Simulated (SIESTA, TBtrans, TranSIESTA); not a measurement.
# Green-function transport: Ag(111) with the stacking steps - + + -

Aim: how much does the transmission of Ag(111) with the stacking steps - + + - hang on the level of theory, and what does each level cost? The current runs along the third cell vector; the first and last atoms are layers of the leads.

Program: SIESTA 5.4.2, TranSIESTA 5.4.2 and TBtrans 5.4.2. Level of theory: PBE, numerical atomic orbitals (DZP), PseudoDojo norm-conserving files converted to PSML; other levels are named step by step, in the first sound run; inputs show where later runs differ. Results are calculated unless marked as measured.

### Step 1. The structure

The cell holds 16 atoms: 16 Ag. Cell: a = 2.934 Å, b = 2.934 Å, c = 38.336 Å, α = 90.0°, β = 90.0°, γ = 60.0°. Regions: left electrode layer, 3 atoms (3 Ag); scattering region, 10 atoms (10 Ag); right electrode layer, 3 atoms (3 Ag). The structure's axis is c.

Structure file:

```cif
data_structure
_symmetry_space_group_name_H-M 'P 1'
_symmetry_Int_Tables_number 1
_cell_length_a 2.9345
_cell_length_b 2.9345
_cell_length_c 38.3361
_cell_angle_alpha 90.000
_cell_angle_beta 90.000
_cell_angle_gamma 60.000
_cell_volume 285.89
loop_
_atom_site_label
_atom_site_type_symbol
_atom_site_fract_x
_atom_site_fract_y
_atom_site_fract_z
_atom_site_occupancy
Ag1 Ag 0.00000 0.00000 0.03125 1
Ag2 Ag 0.33333 0.33333 0.09375 1
Ag3 Ag 0.66667 0.66667 0.15625 1
Ag4 Ag 0.00000 0.00000 0.21875 1
Ag5 Ag 0.33333 0.33333 0.28125 1
Ag6 Ag 0.66667 0.66667 0.34375 1
Ag7 Ag 0.33333 0.33333 0.40625 1
Ag8 Ag 0.66667 0.66667 0.46875 1
Ag9 Ag 0.00000 0.00000 0.53125 1
Ag10 Ag 0.66667 0.66667 0.59375 1
Ag11 Ag 0.00000 0.00000 0.65625 1
Ag12 Ag 0.33333 0.33333 0.71875 1
Ag13 Ag 0.66667 0.66667 0.78125 1
Ag14 Ag 0.00000 0.00000 0.84375 1
Ag15 Ag 0.33333 0.33333 0.90625 1
Ag16 Ag 0.66667 0.66667 0.96875 1
```

### Step 2. The electrode

First the electrode alone: a periodic run of one principal layer, saved for the self-energies. Its Fermi level is the reference for all that follows.

Contents of ELEC.fdf:

```
SystemLabel ELEC
NumberOfAtoms 3
NumberOfSpecies 1
%block ChemicalSpeciesLabel
  1 47 Ag
%endblock ChemicalSpeciesLabel
LatticeConstant 1.0 Ang
%block LatticeVectors
  2.934493 0.000000 0.000000
  1.467247 2.541346 0.000000
  0.000000 0.000000 7.188011
%endblock LatticeVectors
AtomicCoordinatesFormat Ang
%block AtomicCoordinatesAndAtomicSpecies
  0.000000 0.000000 1.198002 1
  1.467247 0.847115 3.594005 1
  2.934493 1.694230 5.990009 1
%endblock AtomicCoordinatesAndAtomicSpecies
XC.Functional GGA
XC.Authors PBE
PAO.BasisSize DZP
PAO.EnergyShift 0.01 Ry
PAO.SplitNorm 0.15
Mesh.Cutoff 300 Ry
ElectronicTemperature 300 K
Spin non-polarized
MaxSCFIterations 200
SCF.MustConverge true
SCF.DM.Tolerance 0.0001
SCF.H.Tolerance 0.001 eV
SCF.Mixer.Method Pulay
SCF.Mixer.Weight 0.05
SCF.Mixer.History 10
WriteMullikenPop 1
%block kgrid.MonkhorstPack
  10 0 0 0.0
  0 10 0 0.0
  0 0 14 0.0
%endblock kgrid.MonkhorstPack
Diag.ParallelOverK true
TS.HS.Save true
TS.DE.Save true
```

Started as:

```
$ OMP_NUM_THREADS=1 mpirun -n 4 siesta ELEC.fdf > dzp.lead.out
```

What it wrote:

```text
[set-up: chosen lines alone; mixer, timer, moment and ruler lines and repeats of a warning are left out throughout]
                           *  WELCOME TO SIESTA  *
reinit: Reading from file ELEC.fdf
reinit: System Label: ELEC
Semicore shell(s) with  8 electrons included in the valence for Ag
%block PAO.Basis                 # Define Basis set
# WARNING: This information might be incomplete!
Ag                    5                    # Species label, number of l-shells
 n=4   0   1                         # n, l, Nzeta
   2.481
   1.000
 n=5   0   2                         # n, l, Nzeta
   6.899      5.057
   1.000      1.000
 n=4   1   1                         # n, l, Nzeta
   2.799
   1.000
 n=5   1   1                         # n, l, Nzeta
   6.899
   1.000
 n=4   2   2                         # n, l, Nzeta
   4.369      2.859
   1.000      1.000
%endblock PAO.Basis
siesta: System type = bulk
initatomlists: Number of atoms, orbitals, and projectors:      3    57    54
redata: Spin configuration                          = none
redata: Mesh Cutoff                                 =   300.0000 Ry
redata: Max. number of SCF Iter                     =      200
Total number of electrons:    57.000000
siesta: k-grid: Number of k-points = 760
Attempting to read DM from file... Failed...
InitMesh: MESH = 30 x 30 x 80 = 72000
InitMesh: Mesh cutoff (required, used) =   300.000   342.345 Ry
[...]
iscf     Eharris(eV)        E_KS(eV)     FreeEng(eV)     dDmax    Ef(eV) dHmax(eV)
   scf:    1   -12609.992095   -12638.371466   -12638.375308  1.349223 -0.303037 13.182233
   scf:    2   -12645.039118   -12641.787698   -12641.791225  0.179071 -0.604562 11.370322
   scf:    3   -12655.484517   -12651.381116   -12651.382944  0.856052 -1.965038  0.532763
   scf:    4   -12651.155062   -12651.314077   -12651.316139  0.082569 -2.120808  0.960460
   scf:    5   -12651.437263   -12651.393599   -12651.395409  0.107363 -2.164997  0.157018
   scf:    6   -12651.392949   -12651.394383   -12651.396178  0.011278 -2.122913  0.090804
   scf:    7   -12651.394932   -12651.394672   -12651.396470  0.001655 -2.125541  0.065088
   scf:    8   -12651.394975   -12651.394832   -12651.396634  0.001727 -2.126657  0.045880
   scf:    9   -12651.395044   -12651.394978   -12651.396785  0.002716 -2.131169  0.002835
mix: Pulay -- inversion failed, > SVD [rank/size] 3 / 8
   scf:   10   -12651.394978   -12651.394978   -12651.396786  0.000058 -2.131390  0.001565
   scf:   11   -12651.394978   -12651.394978   -12651.396786  0.000017 -2.131394  0.001403
   scf:   12   -12651.394978   -12651.394978   -12651.396786  0.000023 -2.131377  0.001294
   scf:   13   -12651.394978   -12651.394978   -12651.396786  0.000130 -2.131423  0.000028
   scf:   14   -12651.394978   -12651.394978   -12651.396786  0.000000 -2.131423  0.000027
SCF Convergence by DM+H criterion
max |DM_out - DM_in|         :     0.0000003098
max |H_out - H_in|      (eV) :     0.0000267198
SCF cycle converged after 14 iterations
[...]
siesta: E_KS(eV) =           -12651.3950
[...]
Max    0.001372    constrained
[...]
siesta: Final energy (eV):
siesta:  Band Struct. =   -1807.171453
siesta:       Kinetic =    4323.185322
siesta:       Hartree =    2980.725958
siesta:         Edftu =       0.000000
siesta:       Eso     =       0.000000
siesta:    Ext. field =       0.000000
siesta:         Exch. =   -1786.315010
siesta:         Corr. =    -103.403201
siesta:     Bulk bias =       0.000000
siesta:   Exch.-corr. =   -1889.718211
siesta:  Ion-electron =  -10510.199583
siesta:       Ion-ion =   -7555.388464
siesta:       Ekinion =       0.000000
siesta: D3 dispersion =       0.000000
siesta:         Total =  -12651.394978
siesta:         Fermi =      -2.131423
[...]
WARNING: BASIS_ENTHALPY and BASIS_HARRIS_ENTHALPY files are deprecated. They will be removed in future releases.
[...]
Mulliken Atomic Populations:
Atom #   charge [q] valence [e]  Species
     1     0.000044   18.999956  Ag
     2    -0.000089   19.000089  Ag
     3     0.000044   18.999956  Ag
--------------------
 Total     0.000000
[...]
Job completed
Job completed
```

Wall time 9.8 s (4 MPI ranks of Arm Neoverse V2, shared host); peak memory 0.66 GiB.

This step gave:

```
free energy                                    : -12651.3968 eV
Fermi energy                                   : -2.131 eV
orbitals                                       : 57
largest coupling past the next principal layer : 0 eV
```

SIESTA lists orbital radii in bohr. The longest on the lead's atoms, 6.90 bohr, is 3.65 Å, so two such orbitals overlap up to 7.30 Å; the nearest atoms of layers two apart are 9.73 Å apart. The projectors of the pseudopotentials let the Hamiltonian reach a little farther than the overlap.

The open system couples each principal layer to its neighbours alone. The stored Hamiltonian has no element past the next layer.

### Step 3. The junction at zero bias, case PBE, DZP

This step: PBE, numerical atomic orbitals (DZP), PseudoDojo norm-conserving files converted to PSML; open system by non-equilibrium Green functions (TranSIESTA 5.4.2).

Now the junction itself. A periodic cycle gives a start, then the density is found from Green functions with open boundaries, summed on a complex contour that starts below the deepest valence shell.

Contents of DEV.fdf:

```
SystemLabel DEV
NumberOfAtoms 16
NumberOfSpecies 1
%block ChemicalSpeciesLabel
  1 47 Ag
%endblock ChemicalSpeciesLabel
LatticeConstant 1.0 Ang
%block LatticeVectors
  2.934493 0.000000 0.000000
  1.467247 2.541346 0.000000
  0.000000 0.000000 38.336058
%endblock LatticeVectors
AtomicCoordinatesFormat Ang
%block AtomicCoordinatesAndAtomicSpecies
  0.000000 0.000000 1.198002 1
  1.467247 0.847115 3.594005 1
  2.934493 1.694230 5.990009 1
  0.000000 0.000000 8.386013 1
  1.467247 0.847115 10.782016 1
  2.934493 1.694230 13.178020 1
  1.467247 0.847115 15.574024 1
  2.934493 1.694230 17.970027 1
  0.000000 0.000000 20.366031 1
  2.934493 1.694230 22.762034 1
  0.000000 0.000000 25.158038 1
  1.467247 0.847115 27.554042 1
  2.934493 1.694230 29.950045 1
  0.000000 0.000000 32.346049 1
  1.467247 0.847115 34.742052 1
  2.934493 1.694230 37.138056 1
%endblock AtomicCoordinatesAndAtomicSpecies
XC.Functional GGA
XC.Authors PBE
PAO.BasisSize DZP
PAO.EnergyShift 0.01 Ry
PAO.SplitNorm 0.15
Mesh.Cutoff 300 Ry
ElectronicTemperature 300 K
Spin non-polarized
MaxSCFIterations 200
SCF.MustConverge true
SCF.DM.Tolerance 0.002
SCF.H.Tolerance 0.03 eV
TS.SCF.DM.Tolerance 0.0001
TS.SCF.H.Tolerance 2.205e-04 Ry
SCF.Mixer.Method Pulay
SCF.Mixer.Weight 0.05
SCF.Mixer.History 10
WriteMullikenPop 1
%block kgrid.MonkhorstPack
  10 0 0 0.0
  0 10 0 0.0
  0 0 2 0.0
%endblock kgrid.MonkhorstPack
%block TS.Elecs
  Left
  Right
%endblock TS.Elecs
%block TS.Elec.Left
  HS ELEC.TSHS
  DM-init bulk
  chemical-potential Left
  semi-inf-direction -A3
  electrode-position 1
  bulk true
  Eta 0.0001 eV
  Out-of-core true
  tbt.Out-of-core false
%endblock TS.Elec.Left
%block TS.Elec.Right
  HS ELEC.TSHS
  DM-init bulk
  chemical-potential Right
  semi-inf-direction +A3
  electrode-position end -1
  bulk true
  Eta 0.0001 eV
  Out-of-core true
  tbt.Out-of-core false
%endblock TS.Elec.Right
%block TS.ChemPots
  Left
  Right
%endblock TS.ChemPots
%block TS.ChemPot.Left
  mu V/2
  contour.eq
    begin
      C-Left
      T-Left
    end
%endblock TS.ChemPot.Left
%block TS.Contour.C-Left
  part circle
  from -110.0 eV + V/2 to -10 kT + V/2
  points 40
  method g-legendre
%endblock TS.Contour.C-Left
%block TS.Contour.T-Left
  part tail
  from prev to inf
  points 10
  method g-fermi
%endblock TS.Contour.T-Left
%block TS.ChemPot.Right
  mu -V/2
  contour.eq
    begin
      C-Right
      T-Right
    end
%endblock TS.ChemPot.Right
%block TS.Contour.C-Right
  part circle
  from -110.0 eV - V/2 to -10 kT - V/2
  points 40
  method g-legendre
%endblock TS.Contour.C-Right
%block TS.Contour.T-Right
  part tail
  from prev to inf
  points 10
  method g-fermi
%endblock TS.Contour.T-Right
TS.Elecs.Neglect.Principal true
TS.Contours.Eq.Pole 2.5 eV
%block TS.Contours.nEq
  neq
%endblock TS.Contours.nEq
%block TS.Contour.nEq.neq
  part line
  from -|V|/2 - 5 kT to |V|/2 + 5 kT
  delta 0.02 eV
  method mid-rule
%endblock TS.Contour.nEq.neq
Diag.ParallelOverK true
SaveElectrostaticPotential true
DM.UseSaveDM true
SolutionMethod transiesta
TS.Voltage 0 eV
TS.SCF.dQ.Converge false
TS.Contours.nEq.Eta 0.005 eV
```

Started as:

```
$ OMP_NUM_THREADS=1 mpirun -n 4 siesta DEV.fdf > dzp.scf0.out
```

What it wrote:

```text
[set-up: chosen lines alone; mixer, timer, moment and ruler lines and repeats of a warning are left out throughout]
                           *  WELCOME TO SIESTA  *
reinit: Reading from file DEV.fdf
reinit: System Label: DEV
Semicore shell(s) with  8 electrons included in the valence for Ag
# WARNING: This information might be incomplete!
siesta: System type = bulk
initatomlists: Number of atoms, orbitals, and projectors:     16   304   288
redata: Spin configuration                          = none
redata: Mesh Cutoff                                 =   300.0000 Ry
redata: Max. number of SCF Iter                     =      200
Total number of electrons:   304.000000
siesta: k-grid: Number of k-points = 116
Electrode: Left has very few k-points in the semi-infinite direction, at least 20 is recommended.
ts: Voltage                                         =    0.0000 Volts
ts: Electronic temperature                          =  300.000000 K
ts: Solution method                                 =    BTD
ts:           >> Electrodes <<
ts: >> Left
ts:   Semi-infinite direction for electrode         = negative wrt. E3
ts:   Chemical shift                                =    0.000000 eV
ts:   Electronic temperature                        =  300.000000 K
ts:   Bulk H, S in electrode region                 =    T
ts: >> Right
ts:   Semi-infinite direction for electrode         = positive wrt. E3
ts:   Chemical shift                                =    0.000000 eV
ts:   Electronic temperature                        =  300.000000 K
ts:   Bulk H, S in electrode region                 =    T
ts:            >> Residual contour <<
ts:    Number of poles                              =   16
ts:          >> Equilibrium contour <<
 Left principal cell is perfect!
 Right principal cell is perfect!
Attempting to read DM, EDM from TSDE file... Failed...
Attempting to read DM from file... Failed...
transiesta: Initialization run using siesta
InitMesh: MESH = 30 x 30 x 400 = 360000
InitMesh: Mesh cutoff (required, used) =   300.000   300.890 Ry
[...]
iscf     Eharris(eV)        E_KS(eV)     FreeEng(eV)     dDmax    Ef(eV) dHmax(eV)
   scf:    1   -67251.457080   -67404.005451   -67404.028530  1.410021 -0.319737 16.002885
   scf:    2   -67345.707595   -67393.526976   -67393.547580  0.192086 -0.432316117.782357
   scf:    3   -67400.404275   -67397.017513   -67397.038654  0.002137 -0.454865111.575699
   scf:    4   -67481.911924   -67464.736825   -67464.749937  0.600833 -2.207471 20.803365
   scf:    5   -67477.236576   -67472.990759   -67473.002056  0.278774 -3.034939 19.517790
   scf:    6   -67472.604873   -67472.801514   -67472.812853  0.002960 -3.032086 21.162794
   scf:    7   -67474.493488   -67473.880388   -67473.891295  0.026759 -3.077347  8.328268
   scf:    8   -67474.117859   -67474.057701   -67474.068523  0.006974 -3.108130  1.689427
   scf:    9   -67474.068534   -67474.064292   -67474.075096  0.003606 -3.117286  0.692809
   scf:   10   -67473.953936   -67474.033824   -67474.044487  0.015397 -3.168417  3.870672
   scf:   11   -67473.914393   -67473.983519   -67473.994053  0.015109 -3.283441  4.424971
   scf:   12   -67474.000740   -67474.009647   -67474.020227  0.027112 -3.231581  4.829364
   scf:   13   -67473.787848   -67474.010672   -67474.021343  0.006235 -3.243466  4.098790
   scf:   14   -67474.062512   -67474.038762   -67474.049397  0.002739 -3.249158  3.054453
   scf:   15   -67474.073010   -67474.070135   -67474.080717  0.003761 -3.261227  0.109121
   scf:   16   -67474.070135   -67474.070168   -67474.080753  0.000499 -3.259403  0.047153
   scf:   17   -67474.070208   -67474.070189   -67474.080765  0.001211 -3.263618  0.027030
SCF Convergence by DM+H criterion
max |DM_out - DM_in|         :     0.0012110456
max |H_out - H_in|      (eV) :     0.0270303478
SCF cycle converged after 17 iterations
[...]
*  WELCOME TO TRANSIESTA  *
[...]
transiesta: Initializing bulk DM in electrodes.
[...]
transiesta: Charge distribution, target =    304.00000
Total charge                  [Q]  :    303.99766
Device                        [D]  :    189.72640
Left                          [E1] :    56.72443
Left                 / device [C1] :     0.27348
Right                         [E2] :    56.72443
Right                / device [C2] :     0.27335
Other                         [O]  :      0.27557
Excess charge                [dQ]  : -2.34226E-03
ts-q:         D        E1        C1        E2        C2         dQ
ts-q:   189.712    56.724     0.227    56.724     0.228 -0.109E+00
[...]
iscf     Eharris(eV)        E_KS(eV)     FreeEng(eV)     dDmax    Ef(eV) dHmax(eV)
ts-scf:    1   -75796.327244   -75798.234262   -75798.234262  0.025067 -3.263618  3.651853
ts-q:   189.416    56.724     0.313    56.724     0.321 -0.226E+00
ts-scf:    2   -75794.569071   -75798.666965   -75798.666965  0.046887 -3.263618 26.274308
ts-q:   189.739    56.724     0.340    56.724     0.340  0.144E+00
ts-scf:    3   -75805.745021   -75801.846655   -75801.846655  0.018991 -3.263618  9.103688
ts-q:   189.728    56.724     0.271    56.724     0.285  0.864E-02
ts-scf:    4   -75797.691316   -75800.078884   -75800.078884  0.034052 -3.263618  1.264258
ts-q:   189.727    56.724     0.277    56.724     0.276  0.562E-02
ts-scf:    5   -75799.997634   -75800.047781   -75800.047781  0.004583 -3.263618  0.563270
ts-q:   189.727    56.724     0.272    56.724     0.273 -0.339E-02
ts-scf:    6   -75799.766867   -75799.913417   -75799.913417  0.002702 -3.263618  0.048034
ts-q:   189.726    56.724     0.273    56.724     0.273 -0.393E-02
ts-scf:    7   -75799.919851   -75799.916973   -75799.916973  0.000449 -3.263618  0.049563
ts-q:   189.726    56.724     0.273    56.724     0.273 -0.321E-02
ts-scf:    8   -75799.978993   -75799.947590   -75799.947590  0.000346 -3.263618  0.022647
ts-q:   189.726    56.724     0.274    56.724     0.274 -0.208E-02
ts-scf:    9   -75800.015232   -75799.980783   -75799.980783  0.000308 -3.263618  0.030510
ts-q:   189.725    56.724     0.273    56.724     0.273 -0.435E-02
ts-scf:   10   -75799.915231   -75799.949289   -75799.949289  0.000559 -3.263618  0.073436
ts-q:   189.725    56.724     0.274    56.724     0.274 -0.306E-02
ts-scf:   11   -75800.004558   -75799.976213   -75799.976213  0.000318 -3.263618  0.009043
ts-q:   189.725    56.724     0.273    56.724     0.273 -0.339E-02
ts-scf:   12   -75799.966607   -75799.971594   -75799.971594  0.000086 -3.263618  0.022471
ts-q:   189.725    56.724     0.274    56.724     0.274 -0.288E-02
ts-scf:   13   -75799.987048   -75799.979043   -75799.979043  0.000123 -3.263618  0.001532
ts-q:   189.725    56.724     0.274    56.724     0.274 -0.287E-02
ts-scf:   14   -75799.977160   -75799.978095   -75799.978095  0.000022 -3.263618  0.001663
SCF Convergence by DM+H criterion
max |DM_out - DM_in|         :     0.0000224780
max |H_out - H_in|      (eV) :     0.0016632432
     Q(TS) - Q(dev)          :    -0.0028731130
SCF cycle converged after 14 iterations
[...]
siesta: E_KS(eV) =           -67474.0053
[...]
Max    0.078645    constrained
[...]
Max    0.053231    constrained
[...]
transiesta: Charge distribution, target =    304.00000
Total charge                  [Q]  :    303.99713
Device                        [D]  :    189.72549
Left                          [E1] :    56.72443
Left                 / device [C1] :     0.27359
Right                         [E2] :    56.72443
Right                / device [C2] :     0.27362
Other                         [O]  :      0.27557
Excess charge                [dQ]  : -2.87311E-03
[...]
siesta: Final energy (eV):
siesta:  Band Struct. =   -9977.459981
siesta:       Kinetic =   23057.818187
siesta:       Hartree =   15558.364316
siesta:         Edftu =       0.000000
siesta:       Eso     =       0.000000
siesta:    Ext. field =       0.000000
siesta:         Exch. =   -9527.179848
siesta:         Corr. =    -551.477298
siesta:     Bulk bias =       0.000000
siesta:   Exch.-corr. =  -10078.657146
siesta:  Ion-electron =  -55716.583926
siesta:       Ion-ion =  -40294.946759
siesta:       Ekinion =       0.000000
siesta: D3 dispersion =       0.000000
siesta:         Total =  -67474.005329
ts:         E-dN  =       0.000000
ts:     Band Stru =   -6232.869949
ts:       Kinetic =   14414.220479
ts:      Ion-elec =  -55398.958984
ts:         Total =  -75799.978095
siesta:         Fermi =      -3.263618
siesta: Atomic forces (eV/Ang):
siesta:      1   -0.000000   -0.000000   -0.000655
siesta:      2    0.000000    0.000000   -0.001348
siesta:      3   -0.000003   -0.000000    0.072321
siesta:      4    0.000000   -0.000000    0.053231
siesta:      5   -0.000001    0.000000    0.013691
siesta:      6   -0.000016   -0.000008    0.015363
siesta:      7    0.000016    0.000009   -0.013482
siesta:      8    0.000000    0.000001   -0.000122
siesta:      9   -0.000017   -0.000010    0.013444
siesta:     10    0.000017    0.000011   -0.014856
siesta:     11    0.000001   -0.000000   -0.013725
siesta:     12   -0.000001    0.000000   -0.002916
siesta:     13    0.000000    0.000001   -0.044221
siesta:     14    0.000003    0.000001   -0.078645
siesta:     15   -0.000001   -0.000000    0.001236
siesta:     16    0.000000    0.000001    0.000679
siesta: ----------------------------------------
siesta:    Tot   -0.000000    0.000006   -0.000004
[...]
WARNING: BASIS_ENTHALPY and BASIS_HARRIS_ENTHALPY files are deprecated. They will be removed in future releases.
[...]
Mulliken Atomic Populations:
Atom #   charge [q] valence [e]  Species
     1     0.000044   18.999956  Ag
     2    -0.000098   19.000098  Ag
     3     0.001045   18.998955  Ag
     4    -0.002657   19.002657  Ag
     5     0.006703   18.993297  Ag
     6    -0.003968   19.003968  Ag
     7    -0.006483   19.006483  Ag
     8     0.013515   18.986485  Ag
     9    -0.006480   19.006480  Ag
    10    -0.003979   19.003979  Ag
    11     0.006699   18.993301  Ag
    12    -0.002120   19.002120  Ag
    13    -0.000320   19.000320  Ag
    14     0.001014   18.998986  Ag
    15    -0.000086   19.000086  Ag
    16     0.000044   18.999956  Ag
--------------------
 Total     0.002873
[...]
Job completed
Job completed
```

The job ended after 2 min (4 MPI ranks; peak memory 0.9 GiB).

This step gave:

* orbitals: 304
* excess charge of the open region: -0.00287 e

The open region is not held to a fixed charge; it ends 0.0029 electron under neutrality, which is small.

(Continued in part 2 of 4.)

[Logs are printed without paths, hosts, clocks, repeated set-up lines and the standing remarks that a program may print on its own settings, such as how far it seeks lower states.]

[Hosts, paths, dates, database ids (printed as entryN), source tags and the programs' standing remarks are cut or masked in the printed files.]

[The hand estimate by Mott's formula is printed only where it lies within 25 % of the full integral.]
